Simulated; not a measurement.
**Sc(0001) + 2 layers Mg(0001) / 4.0 Å vacuum / Sc(0001): current against voltage**

Wanted: I(V), the biased transmission and the potential profile of Sc(0001) + 2 layers Mg(0001) / 4.0 Å vacuum / Sc(0001).

Program: an electronic-structure code. Level of theory: plane-wave DFT, PBE, PAW files; density and current solved under bias between two reservoirs (Landauer), atoms on ideal sites; PAW set soft_1. Results are calculated unless marked as measured.

## Step 1: The structure

The cell holds 22 atoms: 20 Sc and 2 Mg. Cell: a = 3.309 Å, b = 3.309 Å, c = 70.405 Å, α = 90.0°, β = 90.0°, γ = 120.0°. It derives from Sc and Mg. Regions: left lead, 12 atoms (10 Sc and 2 Mg); right lead, 10 atoms (10 Sc). Vacuum lies along c.

## Step 2: Current against voltage

The density is solved on a 7×7 mesh with one point along the slab's normal, since vacuum closes the cell; the transmission takes a finer 14×14 mesh, because tunnelling weighs small parts of the zone. The current is taken at 300 K, and the energy step of 0.036 eV resolves that Fermi function; the density is filled with the wider smearing of 0.1 eV, which the coarser mesh needs. The outer part of each lead acts as a reservoir. Both signs of the bias are run because the two electrodes differ.

input.yaml

```yaml
crystal:
  lattice:
    - [3.3088, 0.0, 0.0]
    - [-1.6544, 2.865504856, 0.0]
    - [0.0, 0.0, 70.4051901962]
  atoms:
    - { symbol: Sc, position: [0.3333333333, 0.6666666667, 0.0994244882] }
    - { symbol: Sc, position: [0.6666666667, 0.3333333333, 0.1368365027] }
    - { symbol: Sc, position: [0.3333333333, 0.6666666667, 0.1742485173] }
    - { symbol: Sc, position: [0.6666666667, 0.3333333333, 0.2116605318] }
    - { symbol: Sc, position: [0.3333333333, 0.6666666667, 0.2490725464] }
    - { symbol: Sc, position: [0.6666666667, 0.3333333333, 0.2864845609] }
    - { symbol: Sc, position: [0.3333333333, 0.6666666667, 0.3238965755] }
    - { symbol: Sc, position: [0.6666666667, 0.3333333333, 0.36130859] }
    - { symbol: Sc, position: [0.3333333333, 0.6666666667, 0.3987206046] }
    - { symbol: Sc, position: [0.6666666667, 0.3333333333, 0.4361326191] }
    - { symbol: Mg, position: [0.3333333333, 0.6666666667, 0.4722435468] }
    - { symbol: Mg, position: [0.6666666667, 0.3333333333, 0.5070533876] }
    - { symbol: Sc, position: [0.6666666667, 0.3333333333, 0.5638673809] }
    - { symbol: Sc, position: [0.3333333333, 0.6666666667, 0.6012793954] }
    - { symbol: Sc, position: [0.6666666667, 0.3333333333, 0.63869141] }
    - { symbol: Sc, position: [0.3333333333, 0.6666666667, 0.6761034245] }
    - { symbol: Sc, position: [0.6666666667, 0.3333333333, 0.7135154391] }
    - { symbol: Sc, position: [0.3333333333, 0.6666666667, 0.7509274536] }
    - { symbol: Sc, position: [0.6666666667, 0.3333333333, 0.7883394682] }
    - { symbol: Sc, position: [0.3333333333, 0.6666666667, 0.8257514827] }
    - { symbol: Sc, position: [0.6666666667, 0.3333333333, 0.8631634973] }
    - { symbol: Sc, position: [0.3333333333, 0.6666666667, 0.9005755118] }
kpoints:
  mp_grid: { grid: [7, 7, 1] }
hamiltonian:
  xc: pbe
  pseudopotentials: { kind: paw, paw: { folder: soft_1 } }
scf:
  occupations: { method: fermi_dirac, width: 0.1 }
  max_iter: 80
output:
  current_voltage:
    leads: [[4, 6], [16, 18]]
    bias: [0.5, -0.5, 1.0, -1.0]
    kmesh: [14, 14]
    de: 0.036
    electrode_ends: [11, 12]
  write_potential: true
  write_density: true
  volumetric_format: npy
  elf: true
```

The run is started by

```console
> dft run input.yaml --threads 4 --pin off --max-ram 15360MiB --backend cpu --events-out ev --progress --plain --runs-dir out
```

Numbers of over 12 decimals in the logs are rounded to 6 here.

The log of the run:

```text
Engine: dft, aarch64-unknown-linux-gnu
Pseudopotentials: kind: paw
Pseudopotential: Sc, paw, valence charge 11, recommended cutoff 420 eV (normal), soft_1/Sc.paw
Pseudopotential: Mg, paw, valence charge 10, recommended cutoff 420 eV (normal), soft_1/Mg.paw
Functional definition: PBE
  parameter kappa = 0.804
  parameter beta = 0.066725
  exchange = pbe_x(kappa = kappa, mu = beta*pi^2/3)
  correlation = pbe_c(beta = beta)
Crystal: 22 atoms, lattice volume = 667.539 Å³
Basis set: ecut = 420 eV, 13279 PW (Γ)
Bands: 144, of which v1, the nominal top of the filled ones, is band 120 counted from 1 (119 counted from 0)
Symmetry: 6 space group operations
Space group: P3m1 (ITA 156), of the structure as read, at distance tolerance 8.7e-5 Å
k-points: 8 of 49 (time reversal used)
Non-local potential: Sc, projectors of the file, l = 0: 3, l = 1: 2, l = 2: 3, l = 3: 1
Non-local potential: Mg, projectors of the file, l = 0: 3, l = 1: 2, l = 2: 1
PAW form: soft (Blöchl's): semilocal exchange-correlation on the pseudo side does not see the compensation charge
PAW one-centre angular grid: Sc, 590 points (default); XC on 64 Gauss nodes
PAW one-centre angular grid: Mg, 110 points (default); XC on 64 Gauss nodes
Initial density: superposition of atomic densities (neutral atoms: chi_scale 0, normalization atom)
Initial wavefunctions: pseudopotential atomic-orbital guess
Functional: x = pbe(κ = 0.804, μ = 0.219515), c = pbe(β = 0.066725)
SCF iter   1: F=—  HF=-46569.172899 eV  |F-HF|=—  |Δ(HF+E_count)|=         —  Δρ=2.99e-2  dr2=4.35e2  ethr=3.10e-3  ⟨swp⟩=12.0  Hψ=6051  notcnv=0
preconditioner: auto → LDOS  [metal: Δε(μ)=0.010 eV  Ē_g=2.271 eV  σ=0.100 eV  W_gap=0.02  n_scr=140 (ndim 8)  ℏωp=11.5 eV  f_vac=0.141  D(μ)=30.98/eV (n_scr^D=322)  β→1.0]
SCF iter   2: F=—  HF=-46568.835150 eV  |F-HF|=—  |Δ(HF+E_count)|=   3.38e-1  Δρ=3.49e-2  dr2=9.15e2  ethr=3.10e-3  ⟨swp⟩=13.8  Hψ=9278  notcnv=0  defer=6
SCF iter   3: F=—  HF=-46562.253802 eV  |F-HF|=—  |Δ(HF+E_count)|=    6.58e0  Δρ=6.69e-3  dr2=1.48e0  ethr=3.10e-3  ⟨swp⟩=9.2  Hψ=4368  notcnv=0
SCF iter   4: F=—  HF=-46562.306829 eV  |F-HF|=—  |Δ(HF+E_count)|=   5.30e-2  Δρ=2.89e-3  dr2=1.40e0  ethr=6.16e-4  ⟨swp⟩=7.1  Hψ=2888  notcnv=0  defer=15
SCF iter   5: F=—  HF=-46562.317886 eV  |F-HF|=—  |Δ(HF+E_count)|=   1.11e-2  Δρ=1.06e-3  dr2=2.71e-1  ethr=5.81e-4  ⟨swp⟩=2.4  Hψ=1281  notcnv=0  defer=2
SCF iter   6: F=—  HF=-46562.315168 eV  |F-HF|=—  |Δ(HF+E_count)|=   2.72e-3  Δρ=4.30e-4  dr2=3.14e-2  ethr=1.13e-4  ⟨swp⟩=2.2  Hψ=1273  notcnv=0
SCF iter   7: F=—  HF=-46562.314711 eV  |F-HF|=—  |Δ(HF+E_count)|=   4.57e-4  Δρ=6.64e-4  dr2=1.02e-1  ethr=1.31e-5  ⟨swp⟩=3.1  Hψ=1682  notcnv=0  recentre
SCF iter   8: F=—  HF=-46562.315042 eV  |F-HF|=—  |Δ(HF+E_count)|=   3.31e-4  Δρ=1.88e-4  dr2=7.04e-3  ethr=1.31e-5  ⟨swp⟩=1.4  Hψ=1179  notcnv=0
SCF iter   9: F=—  HF=-46562.315440 eV  |F-HF|=—  |Δ(HF+E_count)|=   3.98e-4  Δρ=4.88e-5  dr2=3.36e-4  ethr=2.93e-6  ⟨swp⟩=2.5  Hψ=1205  notcnv=0
SCF iter  10: F=—  HF=-46562.315538 eV  |F-HF|=—  |Δ(HF+E_count)|=   9.79e-5  Δρ=1.97e-5  dr2=5.39e-6  ethr=1.40e-7  ⟨swp⟩=5.1  Hψ=2053  notcnv=0
SCF iter  11: F=—  HF=-46562.315332 eV  |F-HF|=—  |Δ(HF+E_count)|=   2.06e-4  Δρ=5.47e-6  dr2=8.87e-7  ethr=2.24e-9  ⟨swp⟩=5.1  Hψ=2360  notcnv=0
SCF iter  12: F=-46562.315332 eV  HF=-46562.315332 eV  |F-HF|=3.59e-8  |Δ(HF+E_count)|=   2.92e-7  Δρ=1.82e-6  dr2=7.74e-8  ethr=4.17e-11  ⟨swp⟩=40.4  Hψ=6700  notcnv=0
SCF 1 converged in 12 iterations: F = -46562.315332 eV  dr2 = 7.74e-8
  greatest PAW one-centre occupation: 1.000 electrons in one spin orbital (limit 2), on the Mg atom at site 10 (counted from 0), in its partial waves of l = 0
bias +0 V, iteration  1: dr2 3.09e-3 eV, mean Fermi level 6.5096 eV
bias +0 V, iteration  2: dr2 3.16e-4 eV, mean Fermi level 6.5115 eV
bias +0 V, iteration  3: dr2 1.19e-4 eV, mean Fermi level 6.5110 eV
bias +0 V, iteration  4: dr2 2.39e-5 eV, mean Fermi level 6.5112 eV
bias +0 V, iteration  5: dr2 2.20e-6 eV, mean Fermi level 6.5114 eV
bias +0 V, iteration  6: dr2 2.13e-7 eV, mean Fermi level 6.5115 eV
bias +0 V, iteration  7: dr2 1.05e-8 eV, mean Fermi level 6.5115 eV
bias +0.5 V, iteration  1: dr2 1.47e3 eV, mean Fermi level 6.5159 eV
bias +0.5 V, iteration  2: dr2 1.49e2 eV, mean Fermi level 6.4996 eV
bias +0.5 V, iteration  3: dr2 1.17e1 eV, mean Fermi level 6.5070 eV
bias +0.5 V, iteration  4: dr2 8.82e-2 eV, mean Fermi level 6.5037 eV
bias +0.5 V, iteration  5: dr2 1.29e-2 eV, mean Fermi level 6.5042 eV
bias +0.5 V, iteration  6: dr2 5.08e-3 eV, mean Fermi level 6.5040 eV
bias +0.5 V, iteration  7: dr2 3.50e-4 eV, mean Fermi level 6.5040 eV
bias +0.5 V, iteration  8: dr2 2.50e-5 eV, mean Fermi level 6.5040 eV
bias +0.5 V, iteration  9: dr2 1.33e-6 eV, mean Fermi level 6.5040 eV
bias +0.5 V, iteration 10: dr2 2.79e-7 eV, mean Fermi level 6.5041 eV
bias +0.5 V, iteration 11: dr2 9.40e-8 eV, mean Fermi level 6.5041 eV
bias -0.5 V, iteration  1: dr2 3.73e-1 eV, mean Fermi level 6.5227 eV
bias -0.5 V, iteration  2: dr2 4.24e-2 eV, mean Fermi level 6.5266 eV
bias -0.5 V, iteration  3: dr2 5.72e-3 eV, mean Fermi level 6.5270 eV
bias -0.5 V, iteration  4: dr2 5.50e-4 eV, mean Fermi level 6.5273 eV
bias -0.5 V, iteration  5: dr2 7.95e-5 eV, mean Fermi level 6.5275 eV
bias -0.5 V, iteration  6: dr2 3.29e-5 eV, mean Fermi level 6.5275 eV
bias -0.5 V, iteration  7: dr2 2.56e-6 eV, mean Fermi level 6.5275 eV
bias -0.5 V, iteration  8: dr2 4.04e-7 eV, mean Fermi level 6.5275 eV
bias -0.5 V, iteration  9: dr2 8.03e-9 eV, mean Fermi level 6.5275 eV
bias +1 V, iteration  1: dr2 7.85e0 eV, mean Fermi level 6.4852 eV
bias +1 V, iteration  2: dr2 5.09e0 eV, mean Fermi level 6.4877 eV
bias +1 V, iteration  3: dr2 1.44e-1 eV, mean Fermi level 6.4941 eV
bias +1 V, iteration  4: dr2 1.81e-1 eV, mean Fermi level 6.4914 eV
bias +1 V, iteration  5: dr2 9.18e-3 eV, mean Fermi level 6.4938 eV
bias +1 V, iteration  6: dr2 3.53e-3 eV, mean Fermi level 6.4924 eV
bias +1 V, iteration  7: dr2 4.06e-4 eV, mean Fermi level 6.4929 eV
bias +1 V, iteration  8: dr2 6.11e-5 eV, mean Fermi level 6.4932 eV
bias +1 V, iteration  9: dr2 1.87e-6 eV, mean Fermi level 6.4932 eV
bias +1 V, iteration 10: dr2 2.61e-7 eV, mean Fermi level 6.4932 eV
bias +1 V, iteration 11: dr2 1.59e-8 eV, mean Fermi level 6.4932 eV
bias -1 V, iteration  1: dr2 4.59e0 eV, mean Fermi level 6.5283 eV
bias -1 V, iteration  2: dr2 2.10e0 eV, mean Fermi level 6.5368 eV
bias -1 V, iteration  3: dr2 4.18e-2 eV, mean Fermi level 6.5406 eV
bias -1 V, iteration  4: dr2 1.18e-1 eV, mean Fermi level 6.5408 eV
bias -1 V, iteration  5: dr2 3.10e-3 eV, mean Fermi level 6.5414 eV
bias -1 V, iteration  6: dr2 1.92e-3 eV, mean Fermi level 6.5405 eV
bias -1 V, iteration  7: dr2 1.48e-4 eV, mean Fermi level 6.5412 eV
bias -1 V, iteration  8: dr2 1.39e-4 eV, mean Fermi level 6.5413 eV
bias -1 V, iteration  9: dr2 3.52e-6 eV, mean Fermi level 6.5413 eV
bias -1 V, iteration 10: dr2 1.92e-6 eV, mean Fermi level 6.5412 eV
bias -1 V, iteration 11: dr2 7.67e-8 eV, mean Fermi level 6.5412 eV
transmission: 106 of 1008 steps passed
transmission: 206 of 1008 steps passed
[...]
transmission: 1008 of 1008 steps passed
WARN: The output density's exchange-correlation potential varies sharply where the density is thin. Do not read a vacuum level from v_tot or v_xc, or from such a field of the output density. On a cell that repeats whose density bears no net charge and no dipole along the vacuum's axis use v_es (v_loc + v_h of the components); under efield.dipole_correction with no amplitude use v_es + v_field, which holds any externa [...]
SCF converged after 12 iterations
Free energy (F): -46562.315332 eV
Harris-Foulkes:  -46562.315332 eV  (|F-HF|=3.59e-8)
Internal energy: -46560.934124 eV  (E = F + TS)
E sigma→0 (E₀):  -46561.624728 eV
Entropy (-TS):   -1.381208 eV (-62.782 meV/atom)
Fermi energy:    6.510079 eV
--- Per-component energies (eV) ---
  E_band       = -4689.271174
  E_kinetic    = 4251.947718
  E_local      = -170417.330558  (includes V_loc(G=0)·N_el)
  E_nonlocal   = 3261.087827
  E_hartree    = 81961.164090
  E_xc         = -1748.720656
  E_vxc        = -2150.248613  (∫ρ·V_xc dr)
  E_paw        = -20422.702105  (= ΣΔE_a)
  E_vpaw       = -3557.144253  (= ΣTr[D̂ρ^β])
  E_aug_tail   = 0.000560  (compensation charges beyond the density's cutoff)
  E_ewald      = 56553.619000
  E_smearing   = -1.381208  (= −TS)
  E_closure    = 0.000000  (closes the sum)
  Σ components = -46562.315332   (vs F -46562.315332, Δ=0.00e0)
--- Band table (eV; the first three rows and the last of 8) ---
  k-point 0: bands = [... 116 lower, 6.9468, 7.0303, 7.0428, 7.1936, 7.2091, 7.4096, 7.4244, 7.6467, ... 20 higher]
  k-point 1: bands = [... 116 lower, 6.7026, 6.8296, 6.8460, 7.0264, 7.0514, 7.2648, 7.3012, 7.4850, ... 20 higher]
  k-point 2: bands = [... 116 lower, 6.4422, 6.5541, 6.5976, 6.7220, 6.7705, 6.8197, 6.8219, 6.8521, ... 20 higher]
  k-point 7: bands = [... 116 lower, 6.2345, 6.2437, 6.2848, 6.3122, 6.3741, 6.3904, 6.4518, 6.4728, ... 20 higher]
--- Current–voltage curve ---
  leads      : [4, 6] from 7.00 to 30.71 and [16, 18] from 39.70 to 63.41 Å, reservoirs outside 22.09 and 48.32
  electrodes : end at 35.70 and 39.70 Å
  density    : 382 bands, filled at a thermal energy of 1.000e-1 eV; current at 300 K
  bias (V)   current (A)   every other point   every other energy   edges, levels   drop (V)   electrons moved   misfit (meV)   iterations
        +0      0.0000e0            0.0000e0             0.0000e0        0.0000e0     +0.000            0.00e0           44.7   7
      +0.5     4.8646e-6           5.9373e-6            4.8615e-6       1.1523e-7     +0.426          -2.93e-4           68.9   11
      -0.5    -6.3769e-6          -7.0440e-6           -6.3764e-6       6.0666e-8     -0.420           6.72e-4           41.4   9
        +1     9.1771e-6           9.1401e-6            9.1841e-6       6.6359e-8     +0.870          -2.90e-3           86.4   11
        -1    -9.6446e-6          -9.6481e-6           -9.6506e-6       4.2516e-7     -0.878          -6.12e-3           48.5   11
  At 0 V the conductance is 2.4531e-5 S, 2.5873e14 S/m².
```

The job ended after 21 min (4 threads of Arm Neoverse V1, shared host; peak memory 5.8 GiB; 79 min of CPU time).

Reading the cycles: dr2 is the Hartree energy of the density residual (eV), the measure of convergence; HF is the Harris–Foulkes estimate of the energy, which meets the free energy F at convergence.

This step gave:

* free energy: -46562.3153 eV
* energy at zero smearing: -46561.6247 eV
* Fermi energy: 6.510 eV
* conductance at 0 V: 2.59e14 S/m²
* conductance at 0 V per cell: 0.3166 G₀
* current at 0.5 V: 4.86e-6 A
* voltage drop at 0.5 V: 0.4258 V
* current at -0.5 V: -6.38e-6 A
* voltage drop at -0.5 V: -0.4200 V
* current at 1 V: 9.18e-6 A
* voltage drop at 1 V: 0.8700 V
* current at -1 V: -9.64e-6 A
* voltage drop at -1 V: -0.8783 V
* cell area: 9.481 Å²
* I/V at the lowest positive bias, per cell: 0.1256 G₀

Cell area 9.481 Å². Current through one cell, I against bias:

| bias (V) | current through one cell, I (μA) |
| --- | --- |
| -1.000 | -9.64 |
| -0.500 | -6.38 |
| 0.000 | 0 |
| 0.500 | 4.86 |
| 1.000 | 9.18 |

Curves for up to five of the biases; the window between the two Fermi levels is ±V/2. The transmission per spin, zone mean by energy, zero at the mean Fermi level; read off at these points:

| energy (eV) | 0 V | 0.5 V | -0.5 V | 1 V | -1 V |
| --- | --- | --- | --- | --- | --- |
| -0.792 | - | - | - | 0.106 | 0.119 |
| -0.684 | - | - | - | 0.206 | 0.197 |
| -0.576 | - | - | - | 0.322 | 0.270 |
| -0.468 | - | 0.250 | 0.179 | 0.367 | 0.313 |
| -0.324 | - | 0.192 | 0.240 | 0.317 | 0.345 |
| -0.216 | 0.335 | 0.181 | 0.270 | 0.0856 | 0.125 |
| -0.108 | 0.312 | 0.202 | 0.304 | 0.0249 | 0.0375 |
| 0.000 | 0.313 | 0.0961 | 0.121 | 0.0350 | 0.00685 |
| 0.108 | 0.346 | 0.0779 | 0.0737 | 0.0403 | 0.00850 |
| 0.216 | 0.165 | 0.0709 | 0.0645 | 0.0321 | 0.0469 |
| 0.252 | 0.181 | 0.0714 | 0.0530 | 0.0331 | 0.0570 |
| 0.324 | - | 0.0882 | 0.0679 | 0.0470 | 0.0730 |
| 0.468 | - | 0.0280 | 0.0239 | 0.0775 | 0.133 |
| 0.576 | - | - | - | 0.169 | 0.211 |
| 0.684 | - | - | - | 0.160 | 0.158 |
| 0.792 | - | - | - | 0.187 | 0.163 |

The open channels of the leads at 0 V, zone mean by energy, zero at the Fermi level:

| energy (eV) | channels left | channels right |
| --- | --- | --- |
| -0.288 | 1.07 | 1.07 |
| -0.252 | 1.13 | 1.13 |
| -0.216 | 1.16 | 1.16 |
| -0.180 | 1.19 | 1.19 |
| -0.144 | 1.22 | 1.22 |
| -0.108 | 1.38 | 1.38 |
| -0.072 | 1.38 | 1.38 |
| -0.036 | 1.44 | 1.44 |
| 0.000 | 1.44 | 1.44 |
| 0.036 | 1.41 | 1.41 |
| 0.072 | 1.38 | 1.38 |
| 0.108 | 1.26 | 1.26 |
| 0.144 | 1.29 | 1.29 |
| 0.180 | 0.980 | 0.980 |
| 0.216 | 0.582 | 0.582 |
| 0.252 | 0.582 | 0.582 |
| 0.288 | 0.582 | 0.582 |

The Hartree potential energy less that at 0 V, planar mean (0.5 V) oscillates, so the rows of the table below give means over windows of 2.5 Å about each position, cut where the curve ends. Its maxima inside the range that stand out by 2 % of the span (Å: eV): 5.6: 0.254, 25.7: 0.207, 28.4: 0.202, 30.7: 0.205, 33.1: 0.107, 35.9: 0.0646, 38.7: 0.00485, 45.0: -0.211, 47.6: -0.209. Its minima: 24.8: 0.188, 27.3: 0.162, 29.7: 0.154, 32.0: 0.0830, 34.7: 0.0271, 37.5: -0.0240, 44.1: -0.224, 46.2: -0.226, 65.0: -0.270.

The Hartree potential energy less that at 0 V, planar mean by z; means over each step:

| z (Å) | 0.5 V (eV) | -0.5 V (eV) | 1 V (eV) | -1 V (eV) |
| --- | --- | --- | --- | --- |
| 2.5 | 0.134 | -0.126 | 0.266 | -0.252 |
| 5.0 | 0.240 | -0.232 | 0.477 | -0.465 |
| 7.5 | 0.244 | -0.235 | 0.484 | -0.471 |
| 10.0 | 0.243 | -0.234 | 0.482 | -0.470 |
| 12.5 | 0.242 | -0.233 | 0.480 | -0.469 |
| 15.0 | 0.239 | -0.231 | 0.472 | -0.465 |
| 17.5 | 0.229 | -0.222 | 0.454 | -0.452 |
| 20.0 | 0.213 | -0.213 | 0.428 | -0.438 |
| 22.5 | 0.204 | -0.196 | 0.409 | -0.422 |
| 25.0 | 0.197 | -0.195 | 0.389 | -0.408 |
| 27.5 | 0.182 | -0.192 | 0.359 | -0.415 |
| 30.0 | 0.174 | -0.159 | 0.348 | -0.323 |
| 32.5 | 0.0989 | -0.113 | 0.230 | -0.221 |
| 35.0 | 0.0480 | -0.0911 | 0.149 | -0.239 |
| 37.5 | -0.00286 | -0.0732 | 0.0800 | -0.157 |
| 40.0 | -0.0877 | 0.133 | -0.202 | 0.335 |
| 42.5 | -0.203 | 0.166 | -0.433 | 0.399 |
| 45.0 | -0.219 | 0.211 | -0.456 | 0.444 |
| 47.5 | -0.219 | 0.220 | -0.462 | 0.459 |
| 50.0 | -0.232 | 0.228 | -0.478 | 0.471 |
| 52.5 | -0.245 | 0.248 | -0.497 | 0.498 |
| 55.0 | -0.252 | 0.260 | -0.510 | 0.516 |
| 57.5 | -0.257 | 0.265 | -0.517 | 0.527 |
| 60.0 | -0.258 | 0.266 | -0.518 | 0.530 |
| 62.5 | -0.258 | 0.267 | -0.519 | 0.531 |
| 65.0 | -0.261 | 0.269 | -0.524 | 0.535 |
| 67.5 | -0.171 | 0.179 | -0.344 | 0.358 |
| 70.0 | -0.0551 | 0.0632 | -0.111 | 0.126 |

Electrostatic potential energy in the ca plane at fractional y = 0.333, with atoms of Sc and Mg within 0.2 Å of it. With pseudopotentials it is smooth inside the atoms' cores, unlike the true potential.

Ten even steps from '0' (-50 eV) to '9' (10 eV), each cell a mean:
```
99865689999999998766789999999998678999999875
98521368999999997411479999999973016899998631
98400058999999996200269999999961004899998510
98510158999999997300379999999972005899998620
98743579999999998544689999999986457999999753
99887899998889999877899999999998889999999887
99999999998788999999999998899999999999999999
99999999998778999999999988889999999999999999
99988899998889999988999998899999999999999988
```
Columns run along c (16.0 Å, from fractional 0.34 to 0.57 of the cell; values clipped at the 3rd and 97th percentile), rows up along a (3.3 Å). Atoms in or near the plane, at fractional coordinates: Sc at (0.36, 0.67), Sc at (0.44, 0.67), Mg at (0.51, 0.67), Sc at (0.56, 0.67).

(Continued in part 2 of 2.)

[Logs are printed without paths, hosts, clocks, repeated set-up lines and the standing remarks that a program may print on its own settings, such as how far it seeks lower states.]

[Hosts, paths, dates, database ids (printed as entryN), source tags and the programs' standing remarks are cut or masked in the printed files.]
